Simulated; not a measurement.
Entries from a set of simulations; values are calculated unless marked as measured.

## In2S2 monolayer in a perpendicular field

The cell holds 4 atoms: 2 S and 2 In. Cell: a = 3.874 Å, b = 3.874 Å, c = 23.187 Å, α = 90.0°, β = 90.0°, γ = 120.0°. Vacuum lies along c.

```xyz
4
Lattice="3.8743 0.0000 0.0000 -1.9372 3.3553 0.0000 0.0000 0.0000 23.1875" Properties=species:S:1:pos:R:3
S     0.0000    2.2368    9.0000
In    0.0000    0.0000   10.1945
In    0.0000    0.0000   12.9929
S     0.0000    2.2368   14.1875
```

```yaml
method: plane-wave DFT, PBE-D3(BJ), built-in PAW (set soft_1); PAW set soft_1 (and 1 further level or step)
program: unnamed code
settings_of_one_run: cutoff 420 eV, 12×12×1 k-mesh, smearing width 0.02585 eV, 1 layers, stack In2S2 monolayer, PAW set soft 1
cost: 4 runs, 1.7 min in all on 2 threads of Arm Neoverse V2, shared host (the runs of this entry)
notes: The program’s warnings: xc potential rough in thin density. Semilocal functionals give gaps that are too small, and excitons are not included. Spin-orbit coupling is left out, which matters for the bands of elements this heavy.
gap_without_field: 1.86 eV
ionisation_energy_upper_face: 6.41 eV
electron_affinity_upper_face: 4.55 eV
equivalent_conductor_thickness_atoms_held: 6.80 Å
```

The induced dipole equals that of a perfect conductor 6.80 Å thick, while the outer atoms lie 5.19 Å apart; an out-of-plane ε follows only once a thickness t is chosen, by 1 − 1/ε = 6.80 Å / t. The gap stays within 0.01 eV of 1.86 eV over the fields run, up to 0.1 V/Å in size.

[Logs are printed without paths, hosts, clocks, repeated set-up lines and the standing remarks that a program may print on its own settings, such as how far it seeks lower states.]

[Hosts, paths, dates, database ids (printed as entryN), source tags and the programs' standing remarks are cut or masked in the printed files.]

[Maps of the electrostatic potential energy from the program leave out the sawtooth potential of an applied field or a dipole correction, so their vacuum need not be flat; planar profiles and work functions include it.]
